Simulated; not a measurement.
# What ScI3 (model cell, started as ReO3 type) distorts into, part 2 of 2

Aim: this structure of ScI3 (model cell, started as ReO3 type) is to be tested for unstable modes, and one is followed downhill.

DFT PBEsol, scalar-relativistic, plane waves, PAW.

So far, highest frequency on the path or at a solved wavevector (cm⁻¹): step 2 (the dispersion) 239. Also lowest frequency on the path (cm⁻¹): step 2 -29.7.

The structure was built from a prototype and need not be the compound's stable phase.

**6. Relaxing from the distorted cell**

Starting from the lowest point found, all atoms and the cell are let go, so that strain and other modes of the same symmetry can join in.

input.yaml reads:

```yaml
crystal:
  lattice:
    - [5.6762507146, 5.6762507146, 0.0]
    - [5.6762507146, 0.0, 5.6762507146]
    - [5.6762507146, 0.0, -5.6762507146]
  atoms:
    - { symbol: Sc, position: [0.0, 0.5, 0.5] }
    - { symbol: Sc, position: [0.0, 0.0, 0.0] }
    - { symbol: I, position: [0.0747437155, 0.25, 0.1752562845] }
    - { symbol: I, position: [-0.0747437155, 0.75, 0.8247437155] }
    - { symbol: I, position: [0.5, 0.3247437155, 0.25] }
    - { symbol: I, position: [0.5, 0.6752562845, 0.75] }
    - { symbol: I, position: [0.0747437155, 0.1752562845, 0.6752562845] }
    - { symbol: I, position: [-0.0747437155, 0.8247437155, 0.3247437155] }
kpoints:
  mp_grid: { grid: [6, 6, 6] }
hamiltonian:
  xc: pbesol
scf:
  occupations: { method: fixed }
output:
  forces: true
  stress: true
  eigenvalues: true
relax:
  adjacent_minimum: "off"
  f_tol: 0.002
  max_steps: 120
  cell: { stress_tol: 0.03 }
```

Run with:

```console
> dft run input.yaml --threads 4 --pin off --max-ram 7168MiB --backend cpu --events-out ev --progress --plain --runs-dir out
```

Numbers of over 12 decimals in the logs are rounded to 6 here.

Log:

```text
[...]
Crystal: 8 atoms, lattice volume = 365.776 Å³
Basis set: ecut = 420 eV, 7119 PW (Γ), exchange–correlation on 108×108×108 points (8 copies of the dense FFT grid, shifted against one another)
Bands: 75, of which v1, the nominal top of the filled ones, is band 62 counted from 1 (61 counted from 0)
Symmetry: 12 space group operations
[...]
k-points: 32 of 216
[...]
SCF iter   1: F=—  HF=-48825.141625 eV  |F-HF|=—  |Δ(HF+E_count)|=         —  Δρ=2.42e-3  dr2=4.46e-2  ethr=1.77e-3  ⟨swp⟩=5.1  Hψ=8077  notcnv=0  defer=272
[...]
SCF iter   9: F=-48825.131881 eV  HF=-48825.131881 eV  |F-HF|=1.04e-9  |Δ(HF+E_count)|=   5.52e-8  Δρ=6.54e-7  dr2=1.37e-9  ethr=8.06e-11  ⟨swp⟩=17.7  Hψ=13305  notcnv=0
SCF 1 converged in 9 iterations: F = -48825.131881 eV  dr2 = 1.37e-9
[...]
relax step   1: F+E_penalty+E_count = -48825.13188075 eV  Δ(F+E_penalty+E_count) = +0.000e0 eV  max|allowed force component| = 3.130e-2 eV/Å  Δτ_max = 0.0000 Å  P = -1.642 GPa  Ω = 365.776 Å³  (9 SCF iters, dr2 threshold 1.00e-7 eV, accepted)
Crystal: 8 atoms, lattice volume = 333.898 Å³
Basis set: ecut = 420 eV, 6489 PW (Γ), exchange–correlation on 108×108×108 points (8 copies of the dense FFT grid, shifted against one another)
[...]
iter 1 solved again at ethr=4.95e-4 eV; its pass at ethr=3.10e-3 eV (dr2=6.14e-1 eV) is discarded
[...]
SCF iter   8: F=-48825.436720 eV  HF=-48825.436719 eV  |F-HF|=4.56e-7  |Δ(HF+E_count)|=   3.02e-6  Δρ=4.51e-6  dr2=1.23e-7  ethr=6.45e-10  ⟨swp⟩=15.9  Hψ=13260  notcnv=0
SCF 2 converged in 8 iterations: F = -48825.436720 eV  dr2 = 1.23e-7
[...]
relax step   2: F+E_penalty+E_count = -48825.43671958 eV  Δ(F+E_penalty+E_count) = -3.048e-1 eV  max|allowed force component| = 1.117e-1 eV/Å  Δτ_max = 0.1632 Å  P = -0.326 GPa  Ω = 333.898 Å³  energy of the carried Pulay correction = +3.281e-3 eV  (8 SCF iters, dr2 threshold 8.00e-7 eV, accepted)
Crystal: 8 atoms, lattice volume = 318.373 Å³
Basis set: ecut = 420 eV, 6195 PW (Γ), exchange–correlation on 108×108×108 points (8 copies of the dense FFT grid, shifted against one another)
[...]
SCF iter   7: F=-48825.643317 eV  HF=-48825.643316 eV  |F-HF|=4.60e-7  |Δ(HF+E_count)|=   6.50e-6  Δρ=8.56e-6  dr2=2.24e-7  ethr=6.29e-10  ⟨swp⟩=17.0  Hψ=13625  notcnv=0
SCF 3 converged in 7 iterations: F = -48825.643317 eV  dr2 = 2.24e-7
[...]
relax step   3: F+E_penalty+E_count = -48825.64331658 eV  Δ(F+E_penalty+E_count) = -2.066e-1 eV  max|allowed force component| = 8.244e-2 eV/Å  Δτ_max = 0.1951 Å  P = -0.484 GPa  Ω = 318.373 Å³  energy of the carried Pulay correction = +5.075e-3 eV  (7 SCF iters, dr2 threshold 7.80e-7 eV, accepted)
[...]
relax step   4: F+E_penalty+E_count = -48825.82095754 eV  Δ(F+E_penalty+E_count) = -1.776e-1 eV  max|allowed force component| = 4.639e-2 eV/Å  Δτ_max = 0.1951 Å  P = -0.347 GPa  Ω = 299.169 Å³  energy of the carried Pulay correction = +7.507e-3 eV  (7 SCF iters, dr2 threshold 8.00e-7 eV, accepted)
[...]
relax step   5: F+E_penalty+E_count = -48825.88894584 eV  Δ(F+E_penalty+E_count) = -6.799e-2 eV  max|allowed force component| = 3.301e-2 eV/Å  Δτ_max = 0.1968 Å  P = +0.161 GPa  Ω = 278.746 Å³  energy of the carried Pulay correction = +1.040e-2 eV  (7 SCF iters, dr2 threshold 7.43e-7 eV, accepted)
[...]
relax step   6: F+E_penalty+E_count = -48825.89467445 eV  Δ(F+E_penalty+E_count) = -5.729e-3 eV  max|allowed force component| = 2.449e-3 eV/Å  Δτ_max = 0.0431 Å  P = -0.026 GPa  Ω = 283.405 Å³  energy of the carried Pulay correction = +9.706e-3 eV  (7 SCF iters, dr2 threshold 1.22e-7 eV, accepted)
[...]
relax step   7: F+E_penalty+E_count = -48825.89487085 eV  Δ(F+E_penalty+E_count) = -1.964e-4 eV  max|allowed force component| = 7.227e-4 eV/Å  Δτ_max = 0.0036 Å  P = -0.020 GPa  Ω = 283.635 Å³  energy of the carried Pulay correction = +9.673e-3 eV  (5 SCF iters, dr2 threshold 5.24e-8 eV, accepted)
[...]
relax step   8: F+E_penalty+E_count = -48825.89536818 eV  Δ(F+E_penalty+E_count) = -4.973e-4 eV  max|allowed force component| = 1.818e-3 eV/Å  Δτ_max = 0.0030 Å  P = +0.018 GPa  Ω = 283.105 Å³  energy of the carried Pulay correction = +9.750e-3 eV  (6 SCF iters, dr2 threshold 1.21e-8 eV, accepted)
Basis set: ecut = 420 eV, 5511 PW (Γ), exchange–correlation on 108×96×108 points (8 copies of the dense FFT grid, shifted against one another)
[...]
SCF iter   7: F=-48825.889074 eV  HF=-48825.889074 eV  |F-HF|=2.18e-11  |Δ(HF+E_count)|=  7.28e-12  Δρ=2.78e-8  dr2=2.22e-12  ethr=1.00e-12  ⟨swp⟩=18.5  Hψ=15380  notcnv=0
SCF 9 converged in 7 iterations: F = -48825.889074 eV  dr2 = 2.22e-12
relax step   9: F+E_penalty+E_count = -48825.88907363 eV  Δ(F+E_penalty+E_count) = +6.295e-3 eV  max|allowed force component| = 1.839e-3 eV/Å  Δτ_max = 0.0000 Å  P = +0.002 GPa  Ω = 283.105 Å³  stress off target by 1.45e-2 GPa  SCF on the basis re-selected at this cell (its energy is not comparable with the rows above)  (7 SCF iters)
basis re-selected at this cell: Δ(F+E_penalty+E_count) = +6.295e-3 eV, ΔP = -0.015 GPa vs the last step (what re-selecting the basis moved, of the pressure what is left beyond the Pulay correction that the steps carried, after the strain that the cell walked since its last selection, with what the two solves' SCF thresholds leave and, on support functions, any second-order correction that the steps lacked; it is no measure of the basis error at this ecutwfc). The dense FFT grid was sized anew with the basis: this SCF ran on 54×48×54 points, the steps before it on 54×54×54, so part of this shift can come from that change (see relax.cell in the input reference). [rest of the remark cut]
SCF converged after 7 iterations
Free energy (F): -48825.889074 eV
[...]
Internal energy: -48825.889074 eV  (E = F + TS)
E sigma→0 (E₀):  -48825.889074 eV
Fermi energy:    6.226396 eV
[...]
--- Forces (eV/Å), atoms counted from 1 ---
  atom   1  Sc    -0.00000000     0.00000000     0.00000000
  atom   2  Sc     0.00000000     0.00000000    -0.00000000
  atom   3  I     -0.00000000     0.00183873     0.00183873
  atom   4  I      0.00000000    -0.00183873    -0.00183873
  atom   5  I      0.00183873    -0.00000000     0.00183873
  atom   6  I     -0.00183873     0.00000000    -0.00183873
  atom   7  I     -0.00183873     0.00183873    -0.00000000
  atom   8  I      0.00183873    -0.00183873     0.00000000
  max |Σ_I F_I| component: 1.08e-18 eV/Å
--- Stress (GPa, compression-positive) ---
        0.002393       0.006037      -0.006037
        0.006037       0.002393      -0.006037
       -0.006037      -0.006037       0.002393
  P = ⅓ Tr σ = 0.0024 GPa (0.024 kbar)
--- Band table (eV; the first three rows and the last of 32) ---
  k-point 0: bands = [... 58 lower, 5.4793, 6.0022, 6.0022, 6.2264, 7.7033, 7.7033, 7.7369, 8.1486, ... 9 higher]
  k-point 1: bands = [... 58 lower, 5.4958, 5.7350, 5.8821, 6.0706, 7.7753, 7.8179, 7.8537, 8.2060, ... 9 higher]
  k-point 2: bands = [... 58 lower, 5.4758, 5.5893, 5.6962, 5.8000, 7.9240, 7.9751, 8.0452, 8.3165, ... 9 higher]
  k-point 31: bands = [... 58 lower, 5.5864, 5.5864, 5.5864, 5.5864, 8.2386, 8.2386, 8.3291, 8.3291, ... 9 higher]
--- Relaxed structure (8 steps of the walk, 8 accepted, 1 SCFs on fresh bases) ---
  F+E_penalty+E_count = -48825.88907363 eV   max|allowed force component| = 1.839e-3 eV/Å   (the final SCF, on the basis selected at the relaxed cell)
  cell:  # Å, volume = 283.1053 Å³
    - [5.400273, 5.400273, -0.364836]
    - [5.035438, -1.1102230246251565e-16, 5.035438]
    - [5.400273, 0.364836, -5.400273]
  atoms:
    - { symbol: Sc, position: [1.1492543028346347e-17, 0.500000, 0.500000] }
    - { symbol: Sc, position: [1.2224431676457782e-18, -4.584161878671667e-19, -2.8842018486642555e-18] }
    - { symbol: I, position: [0.162772, 0.250000, 0.087228] }
    - { symbol: I, position: [-0.162772, 0.750000, 0.912772] }
    - { symbol: I, position: [0.500000, 0.412772, 0.25] }
    - { symbol: I, position: [0.500000, 0.587228, 0.75] }
    - { symbol: I, position: [0.162772, 0.087228, 0.587228] }
    - { symbol: I, position: [-0.162772, 0.912772, 0.412772] }
```

It took 64 s on 4 threads of Intel Xeon 6975P-C (Granite Rapids), shared host; peak memory 1.4 GiB.

Step by step:

```
step  energy less that of the first step (eV)  largest force component (eV/Å)  pressure (GPa)  volume (Å³)
   1                                   0.0000                          0.0313           -1.64       365.78
   2                                  -0.3048                          0.1117           -0.33       333.90
   3                                  -0.5114                          0.0824           -0.48       318.37
   4                                  -0.6891                          0.0464           -0.35       299.17
   5                                  -0.7571                          0.0330            0.16       278.75
   6                                  -0.7628                          0.0024           -0.03       283.41
   7                                  -0.7630                          0.0007           -0.02       283.63
   8                                  -0.7635                          0.0018            0.02       283.11
  9*                                  -0.7572                          0.0018            0.00       283.11
```

Relaxation steps marked * repeat the geometry before them on a plane-wave basis chosen anew for their cell, so energy and pressure can jump there.

Forces are held to the 12 operations that the run works with; a distortion that breaks them can't arise in this run.

```
conventional cell, symmetrised  before   after   change
                         a (Å)   8.027   7.121  -11.3 %
                         b (Å)   8.027   7.121  -11.3 %
                         c (Å)  19.663  19.339   -1.6 %
              volume (Å³/atom)   45.72   35.39  -22.6 %
```

The atoms that moved most (Å, as changes of fractional coordinates times the final cell):

```
atom      dx      dy      dz  length
  I4   0.000  -0.443  -0.443   0.627
  I3   0.000   0.443   0.443   0.627
  I7  -0.443   0.443   0.000   0.627
  I8   0.443  -0.443   0.000   0.627
  I6  -0.443   0.000  -0.443   0.627
  I5   0.443   0.000   0.443   0.627
```

Numbers from this step:

| Quantity | Value |
| --- | --- |
| pressure | 0.002393 GPa |
| gap on the k-mesh | 1.460 eV |
| volume per atom | 35.39 Å³ |

The distorted start has space group R-3c; the relaxation ends in R-3c.

**7. The new phase in its own primitive cell**

The relaxed structure is symmetrised, reduced to its primitive cell and relaxed tightly, as its phonons need.

input.yaml reads:

```yaml
crystal:
  lattice:
    - [3.5605920865, 2.0557087996, 6.4463361818]
    - [-3.5605920865, 2.0557087996, 6.4463361818]
    - [0.0, -4.1114175992, 6.4463361818]
  atoms:
    - { symbol: Sc, position: [0.5, 0.5, 0.5] }
    - { symbol: Sc, position: [0.0, 0.0, 0.0] }
    - { symbol: I, position: [0.25, 0.9127722281, 0.5872277719] }
    - { symbol: I, position: [0.75, 0.0872277719, 0.4127722281] }
    - { symbol: I, position: [0.4127722281, 0.75, 0.0872277719] }
    - { symbol: I, position: [0.5872277719, 0.25, 0.9127722281] }
    - { symbol: I, position: [0.0872277719, 0.4127722281, 0.75] }
    - { symbol: I, position: [0.9127722281, 0.5872277719, 0.25] }
kpoints:
  mp_grid: { grid: [6, 6, 6] }
hamiltonian:
  xc: pbesol
scf:
  occupations: { method: fixed }
output:
  forces: true
  stress: true
  eigenvalues: true
relax:
  adjacent_minimum: "off"
  f_tol: 0.001
  max_steps: 60
  cell: { stress_tol: 0.01 }
```

Log:

```text
[...]
Crystal: 8 atoms, lattice volume = 283.105 Å³
Basis set: ecut = 420 eV, 5511 PW (Γ), exchange–correlation on 108×108×108 points (8 copies of the dense FFT grid, shifted against one another)
Bands: 75, of which v1, the nominal top of the filled ones, is band 62 counted from 1 (61 counted from 0)
Symmetry: 12 space group operations
[...]
k-points: 32 of 216
[...]
- [0, -4.109313, 6.449228]
  atoms:
    - { symbol: Sc, position: [0.500000, 0.500000, 0.500000] }
    - { symbol: Sc, position: [0, 0, 0] }
    - { symbol: I, position: [0.250000, 0.913071, 0.586929] }
    - { symbol: I, position: [0.75, 0.086929, 0.413071] }
    - { symbol: I, position: [0.413071, 0.75, 0.086929] }
    - { symbol: I, position: [0.586929, 0.250000, 0.913071] }
    - { symbol: I, position: [0.086929, 0.413071, 0.75] }
    - { symbol: I, position: [0.913071, 0.586929, 0.250000] }
[key lines of the parts left out:]
SCF converged after 5 iterations
Free energy (F): -48825.889104 eV
Fermi energy:    6.233173 eV
P = ⅓ Tr σ = -0.0006 GPa (-0.006 kbar)
```

Elapsed: 22 s, on 4 threads; peak memory 1.2 GiB.

Little changed from the start: no atom moved by 0.005 Å and no cell edge by 0.1 %.

Numbers from this step:

* pressure: -6.22e-4 GPa
* volume per atom: 35.37 Å³
* direct gap on mesh: 1.478 eV

The largest force component left is 0.045 meV/Å and the pressure is -0.001 GPa, within the tolerances set. The cell now holds 35.37 Å³/atom.

**8. Results**

| Item | Value |
| --- | --- |
| unstable mode of the parent | q = (-0.5, -0.5, -0.5), 30i cm⁻¹ |
| depth at the lowest point sampled | 31.0 meV/atom |
| largest atomic shift at that point | 0.6 Å |
| space group reached (within 0.01 Å) | R-3c |
| energy gained over the parent (first relaxation, on the mesh of the frozen mode) | 126 meV/atom |
| volume per atom, phase reached | 35.4 Å³ |
| gap on the k-mesh, phase reached | 1.46 eV |

Along this mode the structure falls into R-3c, 126 meV/atom below the parent. At the parent's cell the well is 31.00 meV/atom deep on the steps tried, with its lowest point at a shift of 0.6 Å. That is the last step tried, so the steps alone don't bracket the bottom of the well. Relaxing atoms and cell changes the gain by +94.65 meV/atom against the lowest step (energies at zero smearing). Most of the total comes from this relaxation. The modes of the phase reached were not computed on this path. Of the 4 patterns followed to their end from this parent, this one reaches the lowest energy. Each path keeps the symmetry of its pattern, so a lower phase may lie along a pattern not tried. Spin-orbit coupling is left out, which can matter for the heavy elements here. The starting cell was built on a prototype and not taken from a measurement, so the phase need not exist.

[Logs are printed without paths, hosts, clocks, repeated set-up lines and the standing remarks that a program may print on its own settings, such as how far it seeks lower states.]

[Hosts, paths, dates, database ids (printed as entryN), source tags and the programs' standing remarks are cut or masked in the printed files.]
